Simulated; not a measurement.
**Where V_O puts its levels in the gap of SnO2 (P4_2/mnm)**

Aim: at which Fermi levels does V_O in SnO2 (P4_2/mnm) change its charge? The model is a cell of 72 host atoms with 1 O taken out.

Program: an electronic-structure code. Level of theory: place-levels on r2SCAN runs: charge-transition levels and formation energies with image-charge correction and potential alignment at the atomic sites; PAW set soft_1. Results are calculated unless marked as measured.

## Step 1: The structure

The cell holds 71 atoms: 24 Sn and 47 O. Its edges and angles: a = 9.230 Å, b = 9.230 Å, c = 9.314 Å, α = 90.0°, β = 90.0°, γ = 90.0°. It derives from SnO2 (space group P4_2/mnm). Nearest the centre at fractional (0.390, 0.585, 0.500): Sn25 at 1.99 Å, Sn67 at 2.02 Å, Sn61 at 2.02 Å, O44 at 2.57 Å, O18 at 2.79 Å, O12 at 2.79 Å, O35 at 2.79 Å, O29 at 2.79 Å.

Screening for the image-charge correction: ε∞ = (4.60, 4.60, 4.91), ε0 = (13.48, 13.48, 10.42), from a response run on this crystal (DFPT, PBEsol) at that run's own cell.

The relaxed host is scaled by −3.0 % along all axes; the dielectric constants are those of the unstrained host.

The cell's shortest repeat is 9.2 Å. The defect is built on the structure that the defect-free cell relaxes to from random displacements, which lies below the symmetric one at these k-points.

## Step 2: The runs of each charge state

Levels follow from differences of total energies between charge states, each relaxed by itself.

Each atom starts 0.05 Å or so off its site in a random direction: a symmetric start keeps its symmetry, and would miss off-centre moves and Jahn–Teller distortions. Forces are taken at one point at (¼, ¼, ¼). The cell holds 1 electron more than the neutral one, with a uniform background that keeps it neutral on the whole. The electron count is odd, so at least one spin is unpaired; this run locks the moment at 1 μB.

The sampling was tested on the host first: at the k-points planned (1x1x1 shifted 0.25 0.25 0.25) its energy lies 0.000 eV an atom from the dense-mesh value, under the bound of 0.02 eV set for this test; that bounds the host's error, not the defect's.

One state's input; the others differ in charge, spin, start and seed, and in occupations where the table says so.

File qm1_M1.relax/input.yaml:

```yaml
crystal:
  lattice:
    - [9.23003798, 0.0, 0.0]
    - [0.0, 9.23003798, 0.0]
    - [0.0, 0.0, 9.31398306]
  atoms:
    - { symbol: Sn, position: [0.24999733, 0.250013, 0.16667333] }
    - { symbol: Sn, position: [1.386e-05, -1.681e-05, -5.97e-06] }
[... 4 atom lines left out ...]
    - { symbol: Sn, position: [0.2499999, 0.25001335, 0.50000614] }
[... 1 atom line left out ...]
    - { symbol: O, position: [0.11044832, 0.41505019, 0.50000309] }
[... 2 atom lines left out ...]
    - { symbol: O, position: [0.36047108, 0.33495842, 0.33333238] }
[... 5 atom lines left out ...]
    - { symbol: O, position: [0.36045825, 0.3349609, 0.66667067] }
    - { symbol: Sn, position: [0.25000253, 0.7499803, 0.16666081] }
[... 2 atom lines left out ...]
    - { symbol: O, position: [0.38956007, 0.58494463, 0.16666875] }
[... 2 atom lines left out ...]
    - { symbol: Sn, position: [0.24999771, 0.74998737, 0.49999474] }
[... 2 atom lines left out ...]
    - { symbol: O, position: [0.13953536, 0.66502867, 0.33333444] }
    - { symbol: O, position: [0.3604662, 0.83494221, 0.33331422] }
    - { symbol: Sn, position: [0.25001034, 0.74999638, 0.83333137] }
[... 2 atom lines left out ...]
    - { symbol: O, position: [0.38956753, 0.58495946, 0.83334294] }
    - { symbol: O, position: [0.13954793, 0.66502653, 0.66667769] }
    - { symbol: O, position: [0.36046226, 0.83495463, 0.66664832] }
[... 8 atom lines left out ...]
    - { symbol: O, position: [0.61046183, 0.41503651, 0.50000536] }
[... 15 atom lines left out ...]
    - { symbol: Sn, position: [0.74999594, 0.75001409, 0.49999842] }
    - { symbol: Sn, position: [0.50001445, 0.49999298, 0.33333814] }
    - { symbol: O, position: [0.61044974, 0.91505457, 0.50000252] }
[... 1 atom line left out ...]
    - { symbol: O, position: [0.63953092, 0.66505106, 0.3333428] }
[... 2 atom lines left out ...]
    - { symbol: Sn, position: [0.5000039, 0.49999668, 0.66666852] }
[... 2 atom lines left out ...]
    - { symbol: O, position: [0.63953697, 0.66504444, 0.66667217] }
    - { symbol: O, position: [0.86045775, 0.83496961, 0.66665487] }
  host:
    repeats: [1, 1, 1]
    atoms:
      - { symbol: Sn, position: [0.24999733, 0.250013, 0.16667333] }
      - { symbol: Sn, position: [1.386e-05, -1.681e-05, -5.97e-06] }
      # ... 70 more atoms of the perfect host
total_charge: -1
basis:
  ecutwfc: 500
  xc_grid: 2
hamiltonian:
  xc: r2scan
  pseudopotentials: { kind: paw, paw: { folder: soft_1 } }
kpoints:
  mp_grid: { grid: [1, 1, 1], shift: [0.25, 0.25, 0.25] }
magnetization:
  spin_polarized: true
  initial_magnetization: 1
  spin_locking: { lock_magnetization: hard }
scf:
  occupations: { method: fixed }
  max_iter: 80
output:
  forces: true
  charged_corrections:
    epsilon: [4.6, 4.6, 4.91]
    static_epsilon: [13.48, 13.48, 10.42]
    defect_position: [0.389549, 0.584946, 0.500001]
relax:
  f_tol: 0.02
  max_steps: 80
  random_displacement: { amplitude: 0.05, seed: 4250 }
checkpoint:
  write: "../qm1_M1.relax.run"
  compress: false
  write_wavefunctions: true
  write_every: 100000
```

Command:

```
> dft run input.yaml --threads 8 --pin off --max-ram 15073MiB --backend cpu --events-out ev --progress --plain --runs-dir out
```

The relaxed structure is kept and the sampling changed to a 2×2×2 shifted mesh.

The run of this state that the levels use, under r2SCAN:

File qm1_M1.point/input.yaml:

```yaml
crystal:
  checkpoint: "../qm1_M1.relax.run"
  host: checkpoint
total_charge: -1
basis:
  ecutwfc: 500
  xc_grid: 2
hamiltonian:
  xc: r2scan
  pseudopotentials: { kind: paw, paw: { folder: soft_1 } }
kpoints:
  mp_grid: { grid: [2, 2, 2], shift: [0.5, 0.5, 0.5] }
magnetization:
  spin_polarized: true
  initial_magnetization: 1
  spin_locking: { lock_magnetization: hard }
scf:
  occupations: { method: fermi_dirac, width: 0.01 }
  max_iter: 80
output:
  forces: true
  eigenvalues: true
  charged_corrections:
    epsilon: [4.6, 4.6, 4.91]
    static_epsilon: [13.48, 13.48, 10.42]
    defect_position: [0.389549, 0.584946, 0.500001]
  eigenstates: { localisation: true }
  populations: true
  efg: {}
checkpoint:
  read: "../qm1_M1.relax.run"
  write: "../qm1_M1.point.run"
  compress: false
  write_wavefunctions: false
  write_every: 100000
```

Relaxations under r2SCAN at one point at (¼, ¼, ¼); times on 8 threads of Arm Neoverse V2, shared host:

```
charge  moment (μB)  occupations    outcome  steps  largest displacement against the far atoms (Å)   time
    −1            1        fixed  converged      9                                            0.38  5 min
     0            0        fixed  converged      6                                            0.25   91 s
    +1            1        fixed  converged      5                                            0.11  3 min
    +2            0        fixed  converged      5                                            0.18   81 s
```

Single points under r2SCAN at a 2×2×2 shifted mesh; times on 8 threads of Arm Neoverse V2, shared host:

```
charge  moment (μB)  occupations    outcome     time
    −1            1  fermi-dirac  converged  3.5 min
     0            0  fermi-dirac  converged     85 s
    +1            1  fermi-dirac  converged  2.9 min
    +2            0  fermi-dirac  converged     81 s
```

Distances (Å) from the ideal centre to the nearest atoms after relaxation with r2SCAN:

```
charge  moment (μB)       1.       2.       3.      4.      5.      6.
    −1            1  Sn 1.62  Sn 1.87  Sn 1.87  O 2.51  O 2.78  O 2.80
     0            0  Sn 1.75  Sn 1.90  Sn 1.92  O 2.54  O 2.74  O 2.74
    +1            1  Sn 2.00  Sn 2.02  Sn 2.02  O 2.52  O 2.71  O 2.71
    +2            0  Sn 2.16  Sn 2.19  Sn 2.19  O 2.46  O 2.66  O 2.66
```

## Step 3: Levels against the band edges, r2SCAN

A charged cell interacts with its images and the background, and its potential has another zero than the host's. place-levels removes the first by a point-charge model, screened by the static dielectric constant since the ions have relaxed around the charge, and the second by comparing potentials at atoms far from the defect.

The host is a run of the defect-free crystal in the same cutoffs, grids and k-points, so that basis and sampling errors cancel in part in the differences. Its band edges are searched through the zone by a band path, so the gap is smaller than, or equal to, that on the mesh. Chemical potentials are energies per atom of O (O2 molecule), run with the same functional and cutoff.

File levels.point.yaml:

```yaml
host:
  run: host.point.run
states: [qm1_M1.point.run, q0.point.run, qp1_M1.point.run, qp2.point.run]
geometry_from:
  qm1_M1.point.run: qm1_M1.relax.run
  q0.point.run: q0.relax.run
  qp1_M1.point.run: qp1_M1.relax.run
  qp2.point.run: qp2.relax.run
  host.point.run: host.relax.run
chemical_potentials:
  O:
    energy: -565.989614
    dataset: <sha256 of the dataset>
epsilon: [4.6, 4.6, 4.91]
static_epsilon: [13.48, 13.48, 10.42]
vertical:
  - { from: qm1_M1.point.run, to: qm1_M1.point_neutral.run }
  - { from: qp1_M1.point.run, to: qp1_M1.point_neutral.run }
  - { from: qp2.point.run, to: qp2.point_neutral.run }
```

Command:

```
> dft place-levels levels.point.yaml -- --threads 8 --pin off --max-ram 15073MiB
```

Numbers of over 12 decimals in the logs are rounded to 6 here.

The program printed:

```text
[... repeated set-up lines and file paths are left out, and long positions are rounded to six places ...]
(+2/+1) 1.505 eV above the valence edge, 1.484 eV under the conduction edge
(+1/0) 1.539 eV above the valence edge, 1.451 eV under the conduction edge
(0/-1) 3.302 eV above the valence edge (+4.117 eV without the band-filling correction), in the conduction band
formation energy of charge +2: +1.232 eV with the Fermi level at the valence edge
formation energy of charge +1: +2.737 eV with the Fermi level at the valence edge
formation energy of charge 0: +4.276 eV with the Fermi level at the valence edge
formation energy of charge -1: +7.577 eV with the Fermi level at the valence edge
vertical -1 to 0: no energy, since no alignment is typed
  the change from vertical[0].from (qm1_M1.point.run) to vertical[0].to (qm1_M1.point_neutral.run): by its potential at epsilon [4.6, 4.6, 4.91] it stands at 0.416 0.576 0.496, with an rms radius of about 2.5 Å (1.0 1.1 2.0 Å across the planes of the cell's [...]
vertical +1 to 0: no energy, since no alignment is typed
  the change from vertical[1].from (qp1_M1.point.run) to vertical[1].to (qp1_M1.point_neutral.run): by its potential at epsilon [4.6, 4.6, 4.91] it stands at 0.410 0.586 0.500, with an rms radius of about 2.1 Å (1.1 1.2 1.3 Å across the planes of the cell's [...]
vertical +2 to 0: no energy, since no alignment is typed
  the change from vertical[2].from (qp2.point.run) to vertical[2].to (qp2.point_neutral.run): by its potential at epsilon [4.6, 4.6, 4.91] it stands at 0.416 0.581 0.500, with an rms radius of about 2.9 Å (1.6 1.7 1.7 Å across the planes of the cell's [...]
  edges by r2scan, gap 2.989 eV; the host is sampled to repeats of 26.11 Å
  the defect's cells are sampled to repeats of 26.11 Å, like sampling
  charge +2: -171678.9431 eV with its correction of +0.441 eV, at epsilon [13.48, 13.48, 10.42], aligned at sites: -0.1336 eV, mean over 39 atomic sites at or beyond 4.62 Å from the defect at [0.3895, 0.5849, 0.5000], with +0.000000 for the charge's moments [...]
  charge +1: -171667.2141 eV with its correction of +0.063 eV, at epsilon [13.48, 13.48, 10.42], aligned at sites: -0.1139 eV, mean over 39 atomic sites at or beyond 4.62 Å from the defect at [0.3895, 0.5849, 0.5000], with +0.000000 for the charge's moments [...]
  charge 0: +0.000 eV for its dipole among its images, +0.000 omitted
  charge -1: -171641.1107 eV with its correction of +0.219 eV, at epsilon [13.48, 13.48, 10.42], aligned at sites: -0.0419 eV, mean over 39 atomic sites at or beyond 4.62 Å from the defect at [0.3895, 0.5849, 0.5000], with +0.000000 for the charge's moments [...]
  of states[3] (qp2.point.run): it parts from the run at its places by a charge that spreads by about 1.7 Å along one vector (1.6 Å or more is wide), by its potential at epsilon [4.6, 4.6, 4.91], taken for that of held ions (one typed too small widens it), [...]
  of states[2] (qp1_M1.point.run): its displacements don't fall off away from the defect: farther atoms stand 0.017 Å off the host's places. [...]
  of states[1] (q0.point.run): its displacements don't fall off away from the defect: farther atoms stand 0.022 Å off the host's places. [...]
  of states[0] (qm1_M1.point.run): it parts from the run at its places by a charge that spreads by about 2 Å along one vector (1.6 Å or more is wide), by its potential at epsilon [4.6, 4.6, 4.91], taken for that of held ions (one typed too small widens it), [...]
  of vertical[0].from (qm1_M1.point.run): its displacements don't fall off away from the defect: farther atoms stand 0.029 Å off the host's places. [...]
  of vertical[0].to (qm1_M1.point_neutral.run): its displacements don't fall off away from the defect: farther atoms stand 0.029 Å off the host's places. [...]
  of vertical[1].from (qp1_M1.point.run): its displacements don't fall off away from the defect: farther atoms stand 0.017 Å off the host's places. [...]
  of vertical[1].to (qp1_M1.point_neutral.run): its displacements don't fall off away from the defect: farther atoms stand 0.017 Å off the host's places. [...]
  of vertical[2].from (qp2.point.run): its displacements don't fall off away from the defect: farther atoms stand 0.048 Å off the host's places. [...]
  of vertical[2].to (qp2.point_neutral.run): its displacements don't fall off away from the defect: farther atoms stand 0.048 Å off the host's places. [...]
```

Wall time 0.53 s (8 threads of Arm Neoverse V2, shared host).

(Part 1 of 2 ends here.)

[Logs are printed without paths, hosts, clocks, repeated set-up lines and the standing remarks that a program may print on its own settings, such as how far it seeks lower states.]

[Hosts, paths, dates, database ids (printed as entryN), source tags and the programs' standing remarks are cut or masked in the printed files.]

[Where a table of states has a column of steps, it counts the stored structures, which are thinned; the runs took as many ionic steps or more.]

[A defect's name tells the site on which it was built; relaxed atoms can leave that site.]

[For some hosts the program warned that the k-mesh of the response run may be too coarse for force constants and the static dielectric constant; such warnings are not shown here.]
